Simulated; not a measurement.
# TaO2 monolayer (1T): a soft mode frozen in, part 2 of 3

Which phase does TaO2 monolayer (1T) fall into along its unstable mode, and how much energy does it gain?

DFT PBE, scalar-relativistic, plane waves, PAW.

So far, highest frequency on the path or at a solved wavevector (cm⁻¹): step 2 (the dispersion) 594. Also lowest frequency on the path (cm⁻¹): step 2 -321.

### Step 6. Relaxation from the frozen mode

Starting from the lowest point found, all atoms and the cell are let go, so that strain and other modes of the same symmetry can join in.

File input.yaml:

```yaml
crystal:
  lattice:
    - [3.0429277057, 0.0, 0.0]
    - [-1.0e-10, 5.2705053901, 0.0]
    - [0.0, 0.0, 28.308]
  atoms:
    - { symbol: Ta, position: [0.5, 0.5094157251, 0.3538183726] }
    - { symbol: Ta, position: [0.0, -0.0094157251, 0.352695687] }
    - { symbol: O, position: [0.0, 0.3220952095, 0.3909371758] }
    - { symbol: O, position: [0.5, 0.8445714572, 0.3947364462] }
    - { symbol: O, position: [0.5, 0.1779047905, 0.3155768838] }
    - { symbol: O, position: [1.0, 0.6554285428, 0.3117776134] }
  periodic: [true, true, false]
kpoints:
  mp_grid: { grid: [12, 8, 1] }
hamiltonian:
  xc: pbe
scf:
  occupations: { method: methfessel_paxton, width: 0.15 }
output:
  forces: true
  stress: true
  eigenvalues: true
  write_density: true
  write_potential: true
  elf: true
  volumetric_format: npy
relax:
  adjacent_minimum: "off"
  f_tol: 0.002
  max_steps: 120
  cell: { stress_2d_tol: 0.005 }
```

Launch:

```bash
$ dft run input.yaml --threads 8 --pin off --max-ram 14336MiB --backend cpu --events-out ev --progress --plain --runs-dir out
```

Numbers of over 12 decimals in the logs are rounded to 6 here.

The program printed:

```text
[...]
Crystal: 6 atoms, lattice volume = 453.997 Å³
Basis set: ecut = 420 eV, 8857 PW (Γ), exchange–correlation on 48×72×384 points (8 copies of the dense FFT grid, shifted against one another)
Bands: 31, of which v1, the nominal top of the filled ones, is band 25 counted from 1 (24 counted from 0)
Symmetry: 4 space group operations
[...]
k-points: 35 of 96
[...]
SCF iter   1: F=—  HF=-22138.206756 eV  |F-HF|=—  |Δ(HF+E_count)|=         —  Δρ=2.90e-3  dr2=2.50e-2  ethr=1.77e-3  ⟨swp⟩=11.9  Hψ=7930  notcnv=0
[...]
SCF iter   7: F=-22138.208813 eV  HF=-22138.208813 eV  |F-HF|=4.97e-7  |Δ(HF+E_count)|=   1.52e-6  S|Δr|=    0.00e0  Δρ=2.96e-6  dr2=4.92e-8  ethr=2.00e-10  ⟨swp⟩=30.3  Hψ=15131  notcnv=0
SCF 1 converged in 7 iterations: F = -22138.208813 eV  dr2 = 4.92e-8
[...]
relax step   1: F+E_penalty+E_count = -22138.20881304 eV  Δ(F+E_penalty+E_count) = +0.000e0 eV  max|allowed force component| = 5.879e-1 eV/Å  Δτ_max = 0.0000 Å  P = -0.061 N/m  Ω = 453.997 Å³  fix = [c, alpha, beta]  reactions: c +0.000 N/m; alpha +0.000 N/m/rad  (7 SCF iters, dr2 threshold 1.00e-7 eV, accepted)
Crystal: 6 atoms, lattice volume = 457.108 Å³
Basis set: ecut = 420 eV, 8917 PW (Γ), exchange–correlation on 48×72×384 points (8 copies of the dense FFT grid, shifted against one another)
[...]
iter 1 solved again at ethr=3.59e-5 eV; its pass at ethr=3.10e-3 eV (dr2=1.79e-2 eV) is discarded
[...]
SCF iter   6: F=-22138.237801 eV  HF=-22138.237800 eV  |F-HF|=1.03e-6  |Δ(HF+E_count)|=   1.19e-5  S|Δr|=    0.00e0  Δρ=1.02e-5  dr2=5.26e-7  ethr=1.20e-9  ⟨swp⟩=26.0  Hψ=16571  notcnv=0
SCF 2 converged in 6 iterations: F = -22138.237801 eV  dr2 = 5.26e-7
relax step   2: F+E_penalty+E_count = -22138.23780132 eV  Δ(F+E_penalty+E_count) = -2.899e-2 eV  max|allowed force component| = 2.341e-1 eV/Å  Δτ_max = 0.0323 Å  P = +0.036 N/m  Ω = 457.108 Å³  energy of the carried Pulay correction = -2.171e-3 eV  fix = [c, alpha, beta]  reactions: c +0.000 N/m; alpha +0.000 N/m/rad  (6 SCF iters, dr2 threshold 6.00e-7 eV, accepted)
Crystal: 6 atoms, lattice volume = 459.314 Å³
Basis set: ecut = 420 eV, 8965 PW (Γ), exchange–correlation on 48×72×384 points (8 copies of the dense FFT grid, shifted against one another)
[...]
SCF iter   7: F=-22138.267376 eV  HF=-22138.267374 eV  |F-HF|=1.25e-6  |Δ(HF+E_count)|=   3.60e-6  S|Δr|=    0.00e0  Δρ=6.76e-6  dr2=1.50e-7  ethr=1.20e-9  ⟨swp⟩=28.9  Hψ=15651  notcnv=0
SCF 3 converged in 7 iterations: F = -22138.267376 eV  dr2 = 1.50e-7
relax step   3: F+E_penalty+E_count = -22138.26737553 eV  Δ(F+E_penalty+E_count) = -2.957e-2 eV  max|allowed force component| = 2.902e-1 eV/Å  Δτ_max = 0.0393 Å  P = +0.200 N/m  Ω = 459.314 Å³  energy of the carried Pulay correction = -3.701e-3 eV  fix = [c, alpha, beta]  reactions: c +0.000 N/m; alpha -0.000 N/m/rad  (7 SCF iters, dr2 threshold 6.00e-7 eV, accepted)
[... from here on, the SCF cycles and remarks between the steps are left out ...]
relax step   4: F+E_penalty+E_count = -22137.61566472 eV  Δ(F+E_penalty+E_count) = +6.517e-1 eV  max|allowed force component| = 4.113e0 eV/Å  Δτ_max = 0.1960 Å  P = +0.074 N/m  Ω = 472.685 Å³  energy of the carried Pulay correction = -1.282e-2 eV  fix = [c, alpha, beta]  (7 SCF iters, dr2 threshold 6.00e-7 eV, rejected (line search))
relax step   5: F+E_penalty+E_count = -22138.28448505 eV  Δ(F+E_penalty+E_count) = -1.711e-2 eV  max|allowed force component| = 2.456e-1 eV/Å  Δτ_max = 0.0206 Å  P = +0.145 N/m  Ω = 461.135 Å³  energy of the carried Pulay correction = -4.960e-3 eV  fix = [c, alpha, beta]  reactions: c +0.000 N/m; alpha -0.000 N/m/rad  (14 SCF iters, accepted)
relax step   6: F+E_penalty+E_count = -22138.26510844 eV  Δ(F+E_penalty+E_count) = +1.938e-2 eV  max|allowed force component| = 3.684e-1 eV/Å  Δτ_max = 0.0590 Å  P = -0.185 N/m  Ω = 466.065 Å³  energy of the carried Pulay correction = -8.340e-3 eV  fix = [c, alpha, beta]  (7 SCF iters, dr2 threshold 6.00e-7 eV, rejected (line search))
relax step   7: F+E_penalty+E_count = -22138.29737257 eV  Δ(F+E_penalty+E_count) = -1.289e-2 eV  max|allowed force component| = 1.698e-1 eV/Å  Δτ_max = 0.0205 Å  P = -0.006 N/m  Ω = 462.580 Å³  energy of the carried Pulay correction = -5.954e-3 eV  fix = [c, alpha, beta]  reactions: c +0.000 N/m; alpha +0.000 N/m/rad  (12 SCF iters, accepted)
relax step   8: F+E_penalty+E_count = -22138.29800649 eV  Δ(F+E_penalty+E_count) = -6.339e-4 eV  max|allowed force component| = 1.267e-1 eV/Å  Δτ_max = 0.0243 Å  P = -0.029 N/m  Ω = 462.807 Å³  energy of the carried Pulay correction = -6.110e-3 eV  fix = [c, alpha, beta]  reactions: c -0.000 N/m; alpha -0.000 N/m/rad  (5 SCF iters, dr2 threshold 6.00e-7 eV, accepted)
relax step   9: F+E_penalty+E_count = -22138.30168572 eV  Δ(F+E_penalty+E_count) = -3.679e-3 eV  max|allowed force component| = 5.731e-2 eV/Å  Δτ_max = 0.0133 Å  P = +0.063 N/m  Ω = 462.818 Å³  energy of the carried Pulay correction = -6.118e-3 eV  fix = [c, alpha, beta]  reactions: c -0.000 N/m; alpha +0.000 N/m/rad  (5 SCF iters, dr2 threshold 6.00e-7 eV, accepted)
relax step  10: F+E_penalty+E_count = -22138.30153314 eV  Δ(F+E_penalty+E_count) = +1.526e-4 eV  max|allowed force component| = 7.181e-2 eV/Å  Δτ_max = 0.0085 Å  P = -0.209 N/m  Ω = 463.572 Å³  energy of the carried Pulay correction = -6.636e-3 eV  fix = [c, alpha, beta]  reactions: c +0.000 N/m; alpha +0.000 N/m/rad  (5 SCF iters, dr2 threshold 2.05e-7 eV, accepted)
relax step  11: F+E_penalty+E_count = -22138.30270931 eV  Δ(F+E_penalty+E_count) = -1.176e-3 eV  max|allowed force component| = 2.590e-2 eV/Å  Δτ_max = 0.0061 Å  P = -0.008 N/m  Ω = 462.858 Å³  energy of the carried Pulay correction = -6.146e-3 eV  fix = [c, alpha, beta]  reactions: c -0.000 N/m; alpha -0.000 N/m/rad  (4 SCF iters, dr2 threshold 3.22e-7 eV, accepted)
relax step  12: F+E_penalty+E_count = -22138.30277135 eV  Δ(F+E_penalty+E_count) = -6.203e-5 eV  max|allowed force component| = 1.911e-2 eV/Å  Δτ_max = 0.0019 Å  P = +0.018 N/m  Ω = 462.820 Å³  energy of the carried Pulay correction = -6.119e-3 eV  fix = [c, alpha, beta]  reactions: c +0.000 N/m; alpha +0.000 N/m/rad  (4 SCF iters, dr2 threshold 4.19e-8 eV, accepted)
relax step  13: F+E_penalty+E_count = -22138.30277486 eV  Δ(F+E_penalty+E_count) = -3.510e-6 eV  max|allowed force component| = 5.306e-4 eV/Å  Δτ_max = 0.0004 Å  P = -0.003 N/m  Ω = 462.836 Å³  energy of the carried Pulay correction = -6.130e-3 eV  fix = [c, alpha, beta]  reactions: c -0.000 N/m; alpha +0.000 N/m/rad  (4 SCF iters, dr2 threshold 2.28e-8 eV, accepted)
relax step  14: F+E_penalty+E_count = -22138.30278200 eV  Δ(F+E_penalty+E_count) = -7.141e-6 eV  max|allowed force component| = 1.214e-4 eV/Å  Δτ_max = 0.0001 Å  P = +0.000 N/m  Ω = 462.825 Å³  energy of the carried Pulay correction = -6.123e-3 eV  fix = [c, alpha, beta]  reactions: c -0.000 N/m; alpha -0.000 N/m/rad  (4 SCF iters, dr2 threshold 7.59e-11 eV, accepted)
relax step  15: F+E_penalty+E_count = -22138.30976656 eV  Δ(F+E_penalty+E_count) = -6.985e-3 eV  max|allowed force component| = 3.854e-4 eV/Å  Δτ_max = 0.0000 Å  P = +0.088 N/m  Ω = 462.825 Å³  fix = [c, alpha, beta]  reactions: c +0.000 N/m; alpha -0.000 N/m/rad  stress off target by 9.08e-2 N/m on what of the cell is left free  SCF on the basis re-selected at this cell (its energy is not comparable with the rows above)  (8 SCF iters)
relax step  16: F+E_penalty+E_count = -22138.30953841 eV  Δ(F+E_penalty+E_count) = +2.281e-4 eV  max|allowed force component| = 2.814e-3 eV/Å  Δτ_max = 0.0008 Å  P = +0.002 N/m  Ω = 463.210 Å³  energy of the carried Pulay correction = -2.638e-4 eV  fix = [c, alpha, beta]  reactions: c +0.000 N/m; alpha -0.000 N/m/rad  (5 SCF iters, dr2 threshold 1.35e-8 eV, accepted)
relax step  17: F+E_penalty+E_count = -22138.30954427 eV  Δ(F+E_penalty+E_count) = -5.852e-6 eV  max|allowed force component| = 2.789e-4 eV/Å  Δτ_max = 0.0002 Å  P = -0.001 N/m  Ω = 463.202 Å³  energy of the carried Pulay correction = -2.586e-4 eV  fix = [c, alpha, beta]  reactions: c +0.000 N/m; alpha +0.000 N/m/rad  (5 SCF iters, dr2 threshold 4.95e-10 eV, accepted)
[...]
SCF iter   7: F=-22138.309765 eV  HF=-22138.309765 eV  |F-HF|=2.55e-11  |Δ(HF+E_count)|=  6.55e-11  S|Δr|=    0.00e0  Δρ=3.91e-9  dr2=5.62e-14  ethr=1.00e-12  ⟨swp⟩=14.7  Hψ=7475  notcnv=0
SCF 18 converged in 7 iterations: F = -22138.309765 eV  dr2 = 5.62e-14
relax step  18: F+E_penalty+E_count = -22138.30976496 eV  Δ(F+E_penalty+E_count) = -2.207e-4 eV  max|allowed force component| = 2.763e-4 eV/Å  Δτ_max = 0.0000 Å  P = +0.001 N/m  Ω = 463.202 Å³  fix = [c, alpha, beta]  reactions: c +0.000 N/m; alpha -0.000 N/m/rad  stress off target by 8.28e-4 N/m on what of the cell is left free  SCF on the basis re-selected at this cell (its energy is not comparable with the rows above)  (7 SCF iters)
[...]
WARN: The output density's exchange-correlation potential varies sharply where the density is thin. Do not read a vacuum level from v_tot or v_xc, or from such a field of the output density. On a cell that repeats whose density bears no net charge and no dipole along the vacuum's axis use v_es (v_loc + v_h of the components); under efield.dipole_correction with no amplitude use v_es + v_field, which holds any externa [...]
SCF converged after 7 iterations
[...]
Free energy (F): -22138.309765 eV
[...]
Internal energy: -22138.308469 eV  (E = F + TS)
E sigma→0 (E₀):  -22138.309441 eV
Entropy (-TS):   -0.001296 eV (-0.216 meV/atom)
Fermi energy:    -5.340467 eV
Step filling:    the computed levels leave a gap of 0.0059 eV = 0.0 smearing widths at the electron count; against every level under it full and every level over it empty, smearing changes F+E_penalty+E_count by -2.769 meV and its σ→0 estimate by -2.445 meV
[...]
--- Forces (eV/Å), atoms counted from 1 ---
  atom   1  Ta    -0.00000000     0.00003937    -0.00015189
  atom   2  Ta     0.00000000    -0.00003937     0.00015189
  atom   3  O      0.00000000    -0.00001718    -0.00027632
  atom   4  O      0.00000000    -0.00012865    -0.00026429
  atom   5  O     -0.00000000     0.00001718     0.00027632
  atom   6  O     -0.00000000     0.00012865     0.00026429
  max |Σ_I F_I| component: 5.42e-20 eV/Å
--- 2D stress c σ (N/m, compression-positive) ---
        0.000828       0.000000      -0.000000
        0.000000       0.000449       0.000000
       -0.000000       0.000000       0.000000
  P = ½ c Tr σ = 0.0006 N/m
--- Band table (eV; the first three rows and the last of 35) ---
  k-point 0: bands = [... 21 lower, -9.0614, -8.9217, -8.7931, -5.0993, -4.8082, -4.2038, -3.3240, -2.8564, ... 2 higher]
  k-point 1: bands = [... 21 lower, -9.0279, -8.9221, -8.8120, -5.1272, -4.7876, -4.1867, -3.4763, -2.7798, ... 2 higher]
  k-point 2: bands = [... 21 lower, -9.1197, -8.8607, -8.7038, -5.1732, -4.7442, -4.1641, -3.7319, -2.5635, ... 2 higher]
  k-point 34: bands = [... 21 lower, -9.7106, -9.1084, -9.1084, -5.5298, -5.5298, -2.7625, -2.7625, -2.0060, ... 2 higher]
--- Relaxed structure (16 steps of the walk, 14 accepted, 2 SCFs on fresh bases) ---
  F+E_penalty+E_count = -22138.30976496 eV   max|allowed force component| = 2.763e-4 eV/Å   (the final SCF, on the basis selected at the relaxed cell)
  cell:  # Å, volume = 463.2024 Å³
    - [3.070766, 2.9131604381272524e-11, 0]
    - [-5.0551341337469903e-11, 5.328622, 0]
    - [0, 0, 28.308]
  atoms:
    - { symbol: Ta, position: [0.5, 0.521503, 0.352764] }
    - { symbol: Ta, position: [-2.4151342760921624e-19, -0.021503, 0.353750] }
    - { symbol: O, position: [2.043040664118108e-19, 0.332320, 0.387136] }
    - { symbol: O, position: [0.5, 0.860671, 0.395216] }
    - { symbol: O, position: [0.5, 0.167680, 0.319378] }
    - { symbol: O, position: [1.000000, 0.639329, 0.311298] }
```

Run time: 91 s. Hardware: 8 threads of Arm Neoverse V2, shared host; peak memory 1.4 GiB; 12 min of CPU time.

The steps of the relaxation:

| step | energy less that of the first step (eV) | largest force component (eV/Å) | volume (Å³) |
| --- | --- | --- | --- |
| 1 | 0.0000 | 0.5879 | 454.00 |
| 2 | -0.0290 | 0.2341 | 457.11 |
| 3 | -0.0586 | 0.2902 | 459.31 |
| 4 | 0.5931 | 4.1134 | 472.69 |
| 5 | -0.0757 | 0.2456 | 461.14 |
| 6 | -0.0563 | 0.3684 | 466.07 |
| 7 | -0.0886 | 0.1698 | 462.58 |
| 8 | -0.0892 | 0.1267 | 462.81 |
| 9 | -0.0929 | 0.0573 | 462.82 |
| 10 | -0.0927 | 0.0718 | 463.57 |
| 11 | -0.0939 | 0.0259 | 462.86 |
| 12 | -0.0940 | 0.0191 | 462.82 |
| 13 | -0.0940 | 0.0005 | 462.84 |
| 14 | -0.0940 | 0.0001 | 462.83 |
| 15* | -0.1010 | 0.0004 | 462.83 |
| 16 | -0.1007 | 0.0028 | 463.21 |
| 17 | -0.1007 | 0.0003 | 463.20 |
| 18* | -0.1010 | 0.0003 | 463.20 |

Relaxation steps marked * repeat the geometry before them on a plane-wave basis chosen anew for their cell, so energy and pressure can jump there. Relaxation steps 4, 6 were tried and not accepted.

Forces are held to the 4 operations that the run works with; a distortion that breaks them can't arise in this run.

```csv
cell as run,before,after,change
a (Å),3.043,3.071,+0.9 %
b (Å),5.271,5.329,+1.1 %
```

The atoms that moved most (Å, along periodic axes as changes of fractional coordinates times the final cell, across vacuum about the mean position):

| atom | dx | dy | dz | length |
| --- | --- | --- | --- | --- |
| O3 | 0.000 | 0.054 | -0.108 | 0.121 |
| O5 | 0.000 | -0.054 | 0.108 | 0.121 |
| O6 | 0.000 | -0.086 | -0.014 | 0.087 |
| O4 | 0.000 | 0.086 | 0.014 | 0.087 |
| Ta2 | 0.000 | -0.064 | 0.030 | 0.071 |
| Ta1 | 0.000 | 0.064 | -0.030 | 0.071 |

This step gave:

```
area per atom : 2.727 Å²
```

ELF in the bc plane at fractional x = 0.000, with atoms of Ta and O within 0.2 Å of it. It is the smooth field of the valence electrons, not physical close to the nuclei.

Ten even steps from '0' (0.00) to '9' (0.78), each cell a mean:
```
000000000000000
000000000000000
000000000000000
000000000000000
000000000000000
000000000000000
000000000000000
000000000000000
000000000000000
000000000000000
000000000000000
000000000000000
000000000000000
001355420000000
325997983111123
683355434553485
210000279889622
000000025664200
000000000000000
000000000000000
000000000000000
000000000000000
000000000000000
000000000000000
```
Columns run along b (5.3 Å), rows up along c (28.3 Å). Atoms in or near the plane, at fractional coordinates: Ta at (0.98, 0.35), O at (0.33, 0.39), O at (0.64, 0.31).

Valence density in the bc plane at fractional x = 0.000, with atoms of Ta and O within 0.2 Å of it. It is the smooth field of the valence electrons, not physical close to the nuclei.

Ten steps, logarithmic in the rise over the least value, from '_' (0.0 e/Å³) to '@' (5.0 e/Å³), each cell a mean:
```
______________________________
______________________________
______________________________
______________________________
______________________________
______________________________
______________________________
______________________________
______________________________
______________________________
______________________________
______________________________
______________________________
______..::--::..______________
**++==##@@@@%%++--::::::--++**
@@%%**==++**++====++++++**%%@@
==--::......::++%%@@@@##++====
______________..::----::..____
______________________________
______________________________
______________________________
______________________________
______________________________
______________________________
```
Columns run along b (5.3 Å), rows up along c (28.3 Å). Atoms in or near the plane, at fractional coordinates: Ta at (0.98, 0.35), O at (0.33, 0.39), O at (0.64, 0.31).

Electrostatic potential energy in the bc plane at fractional x = 0.000, with atoms of Ta and O within 0.2 Å of it. With pseudopotentials it is smooth inside the atoms' cores, unlike the true potential.

Ten even steps from '_' (-31 eV) to '@' (0 eV), each cell a mean:
```
@@@@@@@@@@@@@@@@@@@@@@@@@@@@@@
@@@@@@@@@@@@@@@@@@@@@@@@@@@@@@
@@@@@@@@@@@@@@@@@@@@@@@@@@@@@@
@@@@@@@@@@@@@@@@@@@@@@@@@@@@@@
@@@@@@@@@@@@@@@@@@@@@@@@@@@@@@
@@@@@@@@@@@@@@@@@@@@@@@@@@@@@@
@@@@@@@@@@@@@@@@@@@@@@@@@@@@@@
@@@@@@@@@@@@@@@@@@@@@@@@@@@@@@
@@@@@@@@@@@@@@@@@@@@@@@@@@@@@@
@@@@@@@@@@@@@@@@@@@@@@@@@@@@@@
@@@@@@@@@@@@@@@@@@@@@@@@@@@@@@
@@@@@@@@@@@@@@@@@@@@@@@@@@@@@@
@@@@@@@@@@@@@@@@@@@@@@@@@@@@@@
@@@@@@@@@@@@@@@@@@@@@@@@@@@@@@
==++##==____::##%%%%%%%%**++==
____::******######****++..____
++**##%%@@@@@@##::____--##**++
@@@@@@@@@@@@@@@@@@@@@@@@@@@@@@
@@@@@@@@@@@@@@@@@@@@@@@@@@@@@@
@@@@@@@@@@@@@@@@@@@@@@@@@@@@@@
@@@@@@@@@@@@@@@@@@@@@@@@@@@@@@
@@@@@@@@@@@@@@@@@@@@@@@@@@@@@@
@@@@@@@@@@@@@@@@@@@@@@@@@@@@@@
@@@@@@@@@@@@@@@@@@@@@@@@@@@@@@
```
Columns run along b (5.3 Å; values clipped at the 3rd and 97th percentile), rows up along c (28.3 Å). Atoms in or near the plane, at fractional coordinates: Ta at (0.98, 0.35), O at (0.33, 0.39), O at (0.64, 0.31).

The distorted start has space group P2_1/m; the relaxation ends in P2_1/m.

### Step 7. The new phase in its own primitive cell

The relaxed structure is symmetrised, reduced to its primitive cell and relaxed tightly, as its phonons need.

File input.yaml:

```yaml
crystal:
  lattice:
    - [3.0707655513, 0.0, 0.0]
    - [-1.0e-10, 5.328622352, 0.0]
    - [0.0, 0.0, 28.308]
  atoms:
    - { symbol: Ta, position: [0.5, 0.5215025697, 0.3527642714] }
    - { symbol: Ta, position: [0.0, -0.0215025697, 0.3537497882] }
    - { symbol: O, position: [0.0, 0.3323198645, 0.3871358565] }
    - { symbol: O, position: [0.5, 0.8606708508, 0.3952164912] }
    - { symbol: O, position: [0.5, 0.1676801355, 0.3193782031] }
    - { symbol: O, position: [1.0, 0.6393291492, 0.3112975684] }
  periodic: [true, true, false]
kpoints:
  mp_grid: { grid: [12, 8, 1] }
hamiltonian:
  xc: pbe
scf:
  occupations: { method: methfessel_paxton, width: 0.15 }
output:
  forces: true
  stress: true
  eigenvalues: true
relax:
  adjacent_minimum: "off"
  f_tol: 0.001
  max_steps: 60
  cell: { stress_2d_tol: 0.002 }
```

The program printed:

```text
[...]
Crystal: 6 atoms, lattice volume = 463.202 Å³
Basis set: ecut = 420 eV, 9037 PW (Γ), exchange–correlation on 48×72×384 points (8 copies of the dense FFT grid, shifted against one another)
Bands: 31, of which v1, the nominal top of the filled ones, is band 25 counted from 1 (24 counted from 0)
Symmetry: 4 space group operations
[...]
k-points: 35 of 96
[...]
- [3.0707655513, 2.881387860173132e-11, 0.0]
    - [-4.9999999999999995e-11, 5.328622352, 0.0]
    - [0.0, 0.0, 28.308]
  atoms:
    - { symbol: Ta, position: [0.5, 0.5215025697, 0.3527642714] }
    - { symbol: Ta, position: [0, -0.021503, 0.353750] }
    - { symbol: O, position: [0, 0.3323198645, 0.387136] }
    - { symbol: O, position: [0.5, 0.8606708508, 0.395216] }
    - { symbol: O, position: [0.5, 0.1676801355, 0.3193782031] }
    - { symbol: O, position: [1.0, 0.639329, 0.3112975684] }
[key lines of the parts left out:]
SCF converged after 8 iterations
Free energy (F): -22138.309765 eV
Fermi energy:    -5.340467 eV
P = ½ c Tr σ = 0.0006 N/m
```

Elapsed: 11 s, on 8 threads; peak memory 1.4 GiB; 81 s of CPU time.

Little changed from the start: no atom moved by 0.005 Å and no cell edge by 0.1 %.

The largest force component left is 0.28 meV/Å, within the tolerances set.

(Continued in part 3 of 3.)

[Logs are printed without paths, hosts, clocks, repeated set-up lines and the standing remarks that a program may print on its own settings, such as how far it seeks lower states.]

[Hosts, paths, dates, database ids (printed as entryN), source tags and the programs' standing remarks are cut or masked in the printed files.]
